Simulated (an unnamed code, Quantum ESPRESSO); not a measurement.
# 1T-HfS2, layer by layer, part 5 of 8

Aim: screening, gap and ionisation potential of 1T-HfS2 against the number of layers.

Quantum ESPRESSO 7.5; plane-wave DFT, vdW-DF-cx, GBRV ultrasoft pseudopotentials made under PBE; geometry by the unnamed code with PAW datasets.

So far. Step 6 (Electrostatic potential, 1 layer): The slope in the vacuum is 0.100 eV/Å for an applied 0.10 V/Å, as it should be. Step 7 (Band structure, 1 layer: no field): Along this path the valence top lies at Γ and the conduction bottom at M.

### Step 12. Self-consistent run, 2 layers: field 0.1 V/Å

n2.f1.in reads:

```
&control
  prefix = 'n2.f1'
  outdir = './out'
  pseudo_dir = './pseudo'
  calculation = 'scf'
  tprnfor = .true.
  tefield = .true.
  dipfield = .true.
/
&system
  ibrav = 0
  nat = 6
  ntyp = 2
  ecutwfc = 40
  ecutrho = 200
  input_dft = 'vdw-df-cx'
  occupations = 'smearing'
  smearing = 'fd'
  degauss = 0.004
  edir = 3
  emaxpos = 0.97
  eopreg = 0.04
  eamp = 0.00194469
  nbnd = 28
/
&electrons
  conv_thr = 1e-09
  mixing_beta = 0.4
  electron_maxstep = 120
  mixing_mode = 'plain'
  startingpot = 'file'
/
ATOMIC_SPECIES
  S   32.0600  s_pbe_v1.4.uspp.F.UPF
  Hf  178.4900  hf_pbe_v1.uspp.F.UPF
CELL_PARAMETERS angstrom
  3.61140426985829 -0.00000000000000 0.00000000000000
  -1.80570213492914 3.12756784103287 0.00000000000000
  0.00000000000000 0.00000000000000 26.72431838150000
ATOMIC_POSITIONS crystal
  S   0.666666666667 0.333333333333 0.337253836045
  Hf  -0.000000000000 -0.000000000000 0.391818582319
  S   0.333333333333 0.666666666667 0.446280797421
  S   0.666666666667 0.333333333333 0.553719202127
  Hf  0.000000000000 0.000000000000 0.608181417277
  S   0.333333333333 0.666666666667 0.662746164811
K_POINTS automatic
  12 12 1 0 0 0
```

Launch:

```console
> cp -r out/n2.f0.save out/n2.f1.save
> OMP_NUM_THREADS=1 mpirun -n 4 pw.x -nk 4 -in n2.f1.in > n2.f1.out
```

The log of the run:

```text
[banner, memory and clock lines left out]
Program PWSCF v.7.5 starts
[...]
number of electrons       =        48.00
     number of Kohn-Sham states=           28
     kinetic-energy cutoff     =      40.0000  Ry
     charge density cutoff     =     200.0000  Ry
[...]
number of k points=    74  Fermi-Dirac smearing, width (Ry)=  0.0040
[...]
Dense  grid:    97547 G-vectors     FFT dimensions: (  32,  32, 240)
[...]
The initial density is read from file :
[...]
negative rho (up, down):  2.284E-01 0.000E+00
[...]
Starting wfcs are   42 randomized atomic wfcs
[...]
negative rho (up, down):  2.284E-01 0.000E+00
[...]
estimated scf accuracy    <       0.01397873 Ry
[...]
negative rho (up, down):  2.284E-01 0.000E+00
[...]
estimated scf accuracy    <       0.09494752 Ry
[...]
negative rho (up, down):  2.284E-01 0.000E+00
[...]
estimated scf accuracy    <       0.00035717 Ry
[...]
negative rho (up, down):  2.284E-01 0.000E+00
[...]
estimated scf accuracy    <       0.00003625 Ry
[...]
negative rho (up, down):  2.284E-01 0.000E+00
[...]
estimated scf accuracy    <       0.00000453 Ry
[...]
negative rho (up, down):  2.284E-01 0.000E+00
[...]
estimated scf accuracy    <       0.00000491 Ry
[...]
negative rho (up, down):  2.284E-01 0.000E+00
[...]
estimated scf accuracy    <       0.00000707 Ry
[...]
negative rho (up, down):  2.284E-01 0.000E+00
[...]
estimated scf accuracy    <       0.00000399 Ry
[...]
negative rho (up, down):  2.284E-01 0.000E+00
[...]
estimated scf accuracy    <       0.00000029 Ry
[...]
negative rho (up, down):  2.284E-01 0.000E+00
[...]
estimated scf accuracy    <       0.00000019 Ry
[...]
negative rho (up, down):  2.284E-01 0.000E+00
[...]
estimated scf accuracy    <       0.00000005 Ry
[...]
negative rho (up, down):  2.284E-01 0.000E+00
[...]
estimated scf accuracy    <          6.9E-09 Ry
[...]
negative rho (up, down):  2.284E-01 0.000E+00
[...]
Computed dipole along edir(3) :
        Dipole                0.1129 Ry au,          0.2870 Debye
        Dipole field          0.0007 Ry au,
        E field amplitude [Ha a.u.]:  1.9447E-03
        Potential amp.        0.1210 Ry
        Total length         48.4816 bohr
[...]
the Fermi energy is     0.1406 ev
!    total energy              =    -412.74323537 Ry
     estimated scf accuracy    <          2.6E-10 Ry
     smearing contrib. (-TS)   =      -0.00000031 Ry
     internal energy E=F+TS    =    -412.74323505 Ry
[...]
one-electron contribution =   -2240.73858430 Ry
     hartree contribution      =    1122.77715740 Ry
     xc contribution           =    -183.01852614 Ry
     ewald contribution        =     888.23707846 Ry
     electric field correction =      -0.00036047 Ry
     convergence has been achieved in  13 iterations
     negative rho (up, down):  2.284E-01 0.000E+00
[...]
Total force =     0.012376     Total SCF correction =     0.000062
[...]
```

This step gave:

* free energy: -5615.6578 eV
* Fermi energy: 0.1406 eV
* dipole along the normal: 0.05975 e·Å
* valence top, on the run's zero: -0.3609 eV
* conduction bottom, on the run's zero: 0.6922 eV
* gap by band count: 1.053 eV

### Step 13. Potential by pp.x, 2 layers

n2.f1.pot.in reads:

```
&inputpp
  prefix = 'n2.f1'
  outdir = './out'
  filplot = 'n2.f1.pot.dat'
  plot_num = 11
/
```

Launch:

```console
> OMP_NUM_THREADS=1 mpirun -n 4 pp.x -in n2.f1.pot.in > n2.f1.pot.out
```

This step gave:

* slope of the potential above: 0.1000 eV/Å
* upper vacuum line continued to the top atoms, over the valence top: 6.375 eV
* slope of the potential below: 0.09995 eV/Å
* lower vacuum line continued to the bottom atoms, over the valence top: 6.462 eV

The slope in the vacuum is 0.100 eV/Å for an applied 0.10 V/Å, as it should be.

### Step 14. Band structure, 2 layers: no field

n2.f0.bands.in, as its differences from the input of step 12:

```diff
@@ -1,7 +1,6 @@
 &control
-  prefix = 'n2.f1'
+  prefix = 'n2.f0.bands'
   outdir = './out'
   pseudo_dir = './pseudo'
-  calculation = 'scf'
-  tprnfor = .true.
+  calculation = 'bands'
   tefield = .true.
@@ -22,3 +21,3 @@
   eopreg = 0.04
-  eamp = 0.00194469
+  eamp = 0.0
   nbnd = 28
@@ -26,7 +25,6 @@
 &electrons
-  conv_thr = 1e-09
+  conv_thr = 1e-07
   mixing_beta = 0.4
   electron_maxstep = 120
-  mixing_mode = 'plain'
-  startingpot = 'file'
+  mixing_mode = 'local-TF'
 /
@@ -46,3 +44,7 @@
   S   0.333333333333 0.666666666667 0.662746164811
-K_POINTS automatic
-  12 12 1 0 0 0
+K_POINTS crystal_b
+4
+  0.0000000000 0.0000000000 0.0000000000 12
+  0.5000000000 0.0000000000 0.0000000000 12
+  0.3333333333 0.3333333333 0.0000000000 12
+  0.0000000000 0.0000000000 0.0000000000 1
```

Launch:

```console
> cp -r out/n2.f0.save out/n2.f0.bands.save
> cp out/n2.f0.xml out/n2.f0.bands.xml
> OMP_NUM_THREADS=1 mpirun -n 4 pw.x -nk 4 -in n2.f0.bands.in > n2.f0.bands.out
```

The log of the run:

```text
[banner, memory and clock lines left out]
Program PWSCF v.7.5 starts

          URL

     Presently no symmetry can be used with electric field

     IMPORTANT: XC functional enforced from input :
     Exchange-correlation= VDW-DF-CX
                           (   1   4  27   0   1   0   0)
     Any further DFT definition will be discarded
     Please, verify this is what you really want

     Atomic positions and unit cell read from directory:
     ./out/n2.f0.bands.save/

     G-vector sticks info

     bravais-lattice index     =            0
     lattice parameter (alat)  =       6.8246  a.u.
     unit-cell volume          =    2036.9768 (a.u.)^3
     number of atoms/cell      =            6
     number of atomic types    =            2
     number of electrons       =        48.00
     number of Kohn-Sham states=           28
     kinetic-energy cutoff     =      40.0000  Ry
     charge density cutoff     =     200.0000  Ry
     Exchange-correlation= VDW-DF-CX
                           (   1   4  27   0   1   0   0)

     celldm(1)=   6.824565  celldm(2)=   0.000000  celldm(3)=   0.000000
     celldm(4)=   0.000000  celldm(5)=   0.000000  celldm(6)=   0.000000

     crystal axes: (cart. coord. in units of alat)
               a(1) = (   1.000000  -0.000000   0.000000 )
               a(2) = (  -0.500000   0.866025   0.000000 )
               a(3) = (   0.000000   0.000000   7.399980 )

     reciprocal axes: (cart. coord. in units 2 pi/alat)
               b(1) = (  1.000000  0.577350 -0.000000 )
               b(2) = (  0.000000  1.154701 -0.000000 )
               b(3) = ( -0.000000 -0.000000  0.135136 )

     PseudoPot. # 1 for S  read from file:
     ./pseudo/s_pbe_v1.4.uspp.F.UPF
     Pseudo is Ultrasoft + core correction, Zval =  6.0
     Generated by new atomic code, or converted to UPF format
     Using radial grid of  907 points,  6 beta functions with:
                l(1) =   0
                l(2) =   0
                l(3) =   1
                l(4) =   1
                l(5) =   2
                l(6) =   2
     Q(r) pseudized with  8 coefficients,  rinner =    1.300   1.300   1.300
                                                       1.300   1.300

     PseudoPot. # 2 for Hf read from file:
     ./pseudo/hf_pbe_v1.uspp.F.UPF
     Pseudo is Ultrasoft + core correction, Zval = 12.0
     Generated by new atomic code, or converted to UPF format
     Using radial grid of  921 points,  8 beta functions with:
                l(1) =   0
                l(2) =   0
                l(3) =   0
                l(4) =   1
                l(5) =   1
                l(6) =   2
                l(7) =   2
                l(8) =   3
     Q(r) pseudized with  6 coefficients,  rinner =    1.200   1.200   1.200
                                                       1.200   1.200   1.200
                                                       1.200

     atomic species   valence    mass     pseudopotential
     S                 6.00    32.06000     S ( 1.00)
     Hf               12.00   178.49000     Hf( 1.00)

     No symmetry found

   Cartesian axes

     site n.     atom                  positions (alat units)
         1        S      tau(   1) = (   0.5000000   0.2886751   2.4956715  )
         2        Hf     tau(   2) = (   0.0000000   0.0000000   2.8994496  )
         3        S      tau(   3) = (  -0.0000000   0.5773503   3.3024689  )
         4        S      tau(   4) = (   0.5000000   0.2886751   4.0975109  )
         5        Hf     tau(   5) = (   0.0000000   0.0000000   4.5005302  )
         6        S      tau(   6) = (  -0.0000000   0.5773503   4.9043082  )

     number of k points=    37  Fermi-Dirac smearing, width (Ry)=  0.0040
                       cart. coord. in units 2pi/alat
        k(    1) = (   0.0000000   0.0000000   0.0000000), wk =   0.0540541
        k(    2) = (   0.0416667   0.0240563   0.0000000), wk =   0.0540541
        k(    3) = (   0.0833333   0.0481125   0.0000000), wk =   0.0540541
        k(    4) = (   0.1250000   0.0721688   0.0000000), wk =   0.0540541
        k(    5) = (   0.1666667   0.0962250   0.0000000), wk =   0.0540541
        k(    6) = (   0.2083333   0.1202813   0.0000000), wk =   0.0540541
        k(    7) = (   0.2500000   0.1443376   0.0000000), wk =   0.0540541
        k(    8) = (   0.2916667   0.1683938   0.0000000), wk =   0.0540541
        k(    9) = (   0.3333333   0.1924501   0.0000000), wk =   0.0540541
        k(   10) = (   0.3750000   0.2165064   0.0000000), wk =   0.0540541
        k(   11) = (   0.4166667   0.2405626   0.0000000), wk =   0.0540541
        k(   12) = (   0.4583333   0.2646189   0.0000000), wk =   0.0540541
        k(   13) = (   0.5000000   0.2886751   0.0000000), wk =   0.0540541
        k(   14) = (   0.4861111   0.3127314   0.0000000), wk =   0.0540541
        k(   15) = (   0.4722222   0.3367877   0.0000000), wk =   0.0540541
        k(   16) = (   0.4583333   0.3608439   0.0000000), wk =   0.0540541
        k(   17) = (   0.4444444   0.3849002   0.0000000), wk =   0.0540541
        k(   18) = (   0.4305556   0.4089564   0.0000000), wk =   0.0540541
        k(   19) = (   0.4166667   0.4330127   0.0000000), wk =   0.0540541
        k(   20) = (   0.4027778   0.4570690   0.0000000), wk =   0.0540541
        k(   21) = (   0.3888889   0.4811252   0.0000000), wk =   0.0540541
        k(   22) = (   0.3750000   0.5051815   0.0000000), wk =   0.0540541
        k(   23) = (   0.3611111   0.5292377   0.0000000), wk =   0.0540541
        k(   24) = (   0.3472222   0.5532940   0.0000000), wk =   0.0540541
        k(   25) = (   0.3333333   0.5773503   0.0000000), wk =   0.0540541
        k(   26) = (   0.3055556   0.5292377   0.0000000), wk =   0.0540541
        k(   27) = (   0.2777778   0.4811252   0.0000000), wk =   0.0540541
        k(   28) = (   0.2500000   0.4330127   0.0000000), wk =   0.0540541
        k(   29) = (   0.2222222   0.3849002   0.0000000), wk =   0.0540541
        k(   30) = (   0.1944444   0.3367877   0.0000000), wk =   0.0540541
        k(   31) = (   0.1666667   0.2886751   0.0000000), wk =   0.0540541
        k(   32) = (   0.1388889   0.2405626   0.0000000), wk =   0.0540541
        k(   33) = (   0.1111111   0.1924501   0.0000000), wk =   0.0540541
        k(   34) = (   0.0833333   0.1443376   0.0000000), wk =   0.0540541
        k(   35) = (   0.0555556   0.0962250   0.0000000), wk =   0.0540541
        k(   36) = (   0.0277778   0.0481125   0.0000000), wk =   0.0540541
        k(   37) = (   0.0000000   0.0000000   0.0000000), wk =   0.0540541

     Dense  grid:    97547 G-vectors     FFT dimensions: (  32,  32, 240)

[...]
-2.9219  -2.8135  -2.8090  -2.7475  -2.0444  -1.6173  -1.4579  -1.4508
     0.7365   0.8194   3.6781   3.6869

          k = 0.4722 0.3368 0.0000 (  8736 PWs)   bands (ev):

   -62.3871 -62.3867 -31.2247 -31.2243 -31.0929 -31.0925 -31.0753 -31.0749
   -12.2190 -12.1569 -11.7273 -11.6638  -5.2510  -5.1895  -3.7620  -3.4245
    -2.9150  -2.7999  -2.7911  -2.7440  -2.0265  -1.7482  -1.5714  -1.4728
     0.8368   0.9333   3.6473   3.6565

          k = 0.4583 0.3608 0.0000 (  8734 PWs)   bands (ev):

   -62.3870 -62.3866 -31.2222 -31.2218 -31.0926 -31.0922 -31.0800 -31.0796
   -12.1990 -12.1381 -11.7327 -11.6724  -5.2021  -5.1458  -3.7836  -3.4818
    -2.9026  -2.7801  -2.7689  -2.7389  -2.0020  -1.9359  -1.7435  -1.5006
     0.9811   1.0960   3.6068   3.6146

          k = 0.4444 0.3849 0.0000 (  8726 PWs)   bands (ev):

   -62.3869 -62.3866 -31.2188 -31.2184 -31.0921 -31.0917 -31.0863 -31.0860
   -12.1720 -12.1128 -11.7400 -11.6841  -5.1345  -5.0856  -3.8114  -3.5484
    -2.8859  -2.7647  -2.7583  -2.7211  -2.1517  -1.9784  -1.9363  -1.5428
     1.1509   1.2846   3.5642   3.5695

          k = 0.4306 0.4090 0.0000 (  8739 PWs)   bands (ev):

   -62.3869 -62.3865 -31.2145 -31.2141 -31.0943 -31.0939 -31.0916 -31.0912
   -12.1388 -12.0820 -11.7491 -11.6989  -5.0489  -5.0099  -3.8429  -3.6175
    -2.8740  -2.7998  -2.7432  -2.6882  -2.3612  -2.1207  -1.9570  -1.6005
     1.3336   1.4816   3.5211   3.5276

          k = 0.4167 0.4330 0.0000 (  8739 PWs)   bands (ev):

   -62.3867 -62.3864 -31.2093 -31.2089 -31.1034 -31.1030 -31.0911 -31.0907
   -12.1009 -12.0472 -11.7598 -11.7163  -4.9464  -4.9197  -3.8760  -3.6841
    -2.9159  -2.8925  -2.7384  -2.6503  -2.4997  -2.2518  -1.9486  -1.6738
     1.5220   1.6751   3.4401   3.4630

          k = 0.4028 0.4571 0.0000 (  8733 PWs)   bands (ev):

   -62.3866 -62.3862 -31.2034 -31.2030 -31.1133 -31.1129 -31.0904 -31.0900
   -12.0598 -12.0099 -11.7718 -11.7359  -4.8284  -4.8170  -3.9083  -3.7446
    -3.0744  -3.0519  -2.7118  -2.6098  -2.5294  -2.3129  -1.9537  -1.7616
     1.7122   1.8563   3.3433   3.3447

          k = 0.3889 0.4811 0.0000 (  8719 PWs)   bands (ev):

   -62.3865 -62.3861 -31.1967 -31.1963 -31.1238 -31.1234 -31.0898 -31.0894
   -12.0172 -11.9722 -11.7845 -11.7573  -4.7041  -4.6963  -3.9383  -3.7968
    -3.2845  -3.2525  -2.6627  -2.5674  -2.5110  -2.3233  -1.9732  -1.8613
     1.9010   2.0171   3.2222   3.2565

          k = 0.3750 0.5052 0.0000 (  8697 PWs)   bands (ev):

   -62.3864 -62.3860 -31.1894 -31.1890 -31.1346 -31.1342 -31.0892 -31.0888
   -11.9754 -11.9364 -11.7975 -11.7796  -4.5844  -4.5522  -3.9651  -3.8397
    -3.4939  -3.4648  -2.6020  -2.5245  -2.4815  -2.3080  -2.0051  -1.9688
     2.0836   2.1484   3.1059   3.1932

          k = 0.3611 0.5292 0.0000 (  8727 PWs)   bands (ev):

   -62.3863 -62.3860 -31.1816 -31.1812 -31.1453 -31.1449 -31.0888 -31.0884
   -11.9371 -11.9058 -11.8098 -11.8013  -4.4646  -4.3984  -3.9900  -3.8757
    -3.6791  -3.6678  -2.5351  -2.4834  -2.4536  -2.2823  -2.0784  -2.0443
     2.2405   2.2485   3.0121   3.1670

          k = 0.3472 0.5533 0.0000 (  8727 PWs)   bands (ev):

   -62.3863 -62.3859 -31.1734 -31.1730 -31.1554 -31.1550 -31.0886 -31.0882
   -11.9059 -11.8863 -11.8198 -11.8185  -4.3606  -4.2387  -4.0177  -3.9324
    -3.8220  -3.8132  -2.4696  -2.4496  -2.4340  -2.2558  -2.1788  -2.0805
     2.2894   2.3686   2.9723   3.1181

          k = 0.3333 0.5774 0.0000 (  8745 PWs)   bands (ev):

   -62.3863 -62.3859 -31.1649 -31.1647 -31.1645 -31.1642 -31.0885 -31.0882
   -11.8870 -11.8868 -11.8243 -11.8238  -4.3141  -4.1057  -4.0410  -4.0409
    -3.8601  -3.8597  -2.4334  -2.4332  -2.4293  -2.2365  -2.2363  -2.0969
     2.3024   2.4092   3.0226   3.0227

          k = 0.3056 0.5292 0.0000 (  8739 PWs)   bands (ev):

   -62.3864 -62.3860 -31.1796 -31.1792 -31.1469 -31.1465 -31.0890 -31.0886
   -11.9285 -11.8877 -11.8261 -11.8207  -4.4184  -4.3385  -4.0311  -3.8848
    -3.7097  -3.6955  -2.5496  -2.4776  -2.4618  -2.2310  -2.1197  -2.0292
     2.2755   2.3327   2.8310   3.0891

          k = 0.2778 0.4811 0.0000 (  8705 PWs)   bands (ev):

   -62.3866 -62.3862 -31.1877 -31.1874 -31.1286 -31.1282 -31.0904 -31.0900
   -11.9852 -11.9024 -11.8627 -11.8487  -4.4955  -4.4823  -4.0396  -3.8398
    -3.4517  -3.3731  -2.6697  -2.5560  -2.5551  -2.2717  -1.9131  -1.8751
     2.2172   2.2357   2.6506   2.9222

          k = 0.2500 0.4330 0.0000 (  8699 PWs)   bands (ev):

   -62.3871 -62.3867 -31.1881 -31.1877 -31.1111 -31.1107 -31.0928 -31.0924
   -12.0659 -11.9320 -11.9265 -11.9119  -4.4927  -4.4492  -4.0711  -3.8012
    -3.2248  -3.0869  -2.7855  -2.6008  -2.5817  -2.3575  -1.6875  -1.6770
     2.1204   2.1615   2.4866   2.7564

          k = 0.2222 0.3849 0.0000 (  8709 PWs)   bands (ev):

   -62.3878 -62.3875 -31.1802 -31.1798 -31.0997 -31.0993 -31.0912 -31.0908
   -12.2014 -12.0683 -11.9795 -11.9143  -4.3770  -4.2794  -4.1169  -3.7786
    -3.1764  -2.8975  -2.8397  -2.5539  -2.5035  -2.4073  -1.4629  -1.4518
     2.0001   2.0901   2.3362   2.5976

          k = 0.1944 0.3368 0.0000 (  8705 PWs)   bands (ev):

   -62.3887 -62.3883 -31.1645 -31.1641 -31.1032 -31.1027 -31.0772 -31.0768
   -12.3873 -12.2468 -12.0117 -11.9083  -4.1699  -4.1657  -4.0229  -3.7577
    -3.3251  -2.8969  -2.7447  -2.5175  -2.3082  -2.2659  -1.2627  -1.2136
     1.8983   2.0169   2.2052   2.4417

          k = 0.1667 0.2887 0.0000 (  8675 PWs)   bands (ev):

   -62.3897 -62.3894 -31.1424 -31.1421 -31.1087 -31.1083 -31.0636 -31.0632
   -12.5983 -12.4494 -12.0312 -11.8955  -4.2197  -3.9753  -3.8413  -3.6782
    -3.3222  -2.9938  -2.6586  -2.4477  -2.0441  -2.0083  -1.1174  -0.9832
     1.8422   1.9594   2.1032   2.2885

          k = 0.1389 0.2406 0.0000 (  8657 PWs)   bands (ev):

   -62.3908 -62.3904 -31.1165 -31.1161 -31.1146 -31.1142 -31.0519 -31.0514
   -12.8121 -12.6569 -12.0430 -11.8784  -4.3308  -3.9238  -3.8151  -3.5341
    -3.0572  -3.0025  -2.5384  -2.3455  -1.7323  -1.6908  -1.0588  -0.7906
     1.8300   1.9252   2.0245   2.1434

          k = 0.1111 0.1925 0.0000 (  8671 PWs)   bands (ev):

   -62.3919 -62.3915 -31.1206 -31.1200 -31.0894 -31.0890 -31.0423 -31.0419
   -13.0110 -12.8518 -12.0500 -11.8599  -4.5036  -3.9761  -3.7264  -3.4419
    -2.9377  -2.9322  -2.1766  -2.0888  -1.3973  -1.3441  -1.1042  -0.6681
     1.8392   1.9017   1.9406   2.0051

          k = 0.0833 0.1443 0.0000 (  8645 PWs)   bands (ev):

   -62.3928 -62.3924 -31.1257 -31.1252 -31.0640 -31.0636 -31.0348 -31.0344
   -13.1805 -13.0191 -12.0542 -11.8425  -4.6800  -4.0789  -3.5561  -3.3378
    -2.9542  -2.9396  -1.6471  -1.6466  -1.2546  -1.0546  -0.9992  -0.6336
     1.8254   1.8429   1.8602   1.8715

          k = 0.0556 0.0962 0.0000 (  8635 PWs)   bands (ev):

   -62.3935 -62.3931 -31.1299 -31.1293 -31.0434 -31.0430 -31.0295 -31.0291
   -13.3095 -13.1470 -12.0565 -11.8286  -4.8222  -4.1817  -3.3385  -3.2114
    -3.0042  -2.9799  -1.5017  -1.1453  -1.0565  -0.7649  -0.7000  -0.6649
     1.7040   1.7346   1.7876   1.7968

          k = 0.0278 0.0481 0.0000 (  8623 PWs)   bands (ev):

   -62.3939 -62.3936 -31.1325 -31.1319 -31.0299 -31.0295 -31.0263 -31.0259
   -13.3901 -13.2272 -12.0578 -11.8196  -4.9128  -4.2529  -3.1286  -3.1027
    -3.0436  -3.0165  -1.7140  -0.8023  -0.6458  -0.6073  -0.5528  -0.4782
     1.6093   1.6361   1.6588   1.6826

          k = 0.0000 0.0000 0.0000 (  8609 PWs)   bands (ev):

   -62.3941 -62.3937 -31.1333 -31.1328 -31.0252 -31.0252 -31.0248 -31.0248
   -13.4174 -13.2544 -12.0582 -11.8165  -4.9438  -4.2780  -3.0586  -3.0586
    -3.0308  -3.0308  -1.8158  -0.8032  -0.4889  -0.4889  -0.4013  -0.4013
     1.5747   1.5747   1.6023   1.6023

     XML data file, pseudopotentials, collected wavefunctions

Note: The following floating-point exceptions are signalling: IEEE_UNDERFLOW_FLAG IEEE_DENORMAL
Note: The following floating-point exceptions are signalling: IEEE_UNDERFLOW_FLAG IEEE_DENORMAL
Note: The following floating-point exceptions are signalling: IEEE_UNDERFLOW_FLAG IEEE_DENORMAL
Note: The following floating-point exceptions are signalling: IEEE_UNDERFLOW_FLAG IEEE_DENORMAL
[key lines of the parts left out:]
Dipole field         -0.0000 Ry au,
```

Read from the output:

* dipole along the normal: -4.16e-5 e·Å
* valence top, on the run's zero: -0.4013 eV
* conduction bottom, on the run's zero: 0.7000 eV
* gap by band count: 1.101 eV

Band numbers count within the set of bands kept for display. The electronic bands at the labelled points (eV, zero at the highest filled level of the SCF mesh; v1 is the highest filled band, c1 the lowest empty one):

```csv
point,v4,v3,v2,v1,c1,c2,c3,c4
Γ,-0.09,-0.09,0.00,0.00,1.98,1.98,2.00,2.00
halfway,-1.01,-0.88,-0.79,-0.42,1.55,1.59,3.25,3.30
M,-1.65,-1.17,-1.05,-1.01,1.10,1.18,4.09,4.10
halfway,-2.10,-1.85,-1.55,-1.27,1.92,2.08,3.84,3.86
K,-2.03,-1.84,-1.83,-1.70,2.70,2.81,3.42,3.42
halfway,-1.64,-1.61,-0.72,-0.58,2.24,2.36,2.50,2.69
Γ,-0.09,-0.09,0.00,0.00,1.98,1.98,2.00,2.00
```

Along this path the valence top lies at Γ and the conduction bottom at M.

(Part 5 of 8 ends here.)

[Logs are printed without paths, hosts, clocks, repeated set-up lines and the standing remarks that a program may print on its own settings, such as how far it seeks lower states.]

[Hosts, paths, dates, database ids (printed as entryN), source tags and the programs' standing remarks are cut or masked in the printed files.]

[Maps of the electrostatic potential energy from the unnamed code leave out the sawtooth potential of an applied field or a dipole correction, so their vacuum need not be flat; planar profiles and work functions include it.]
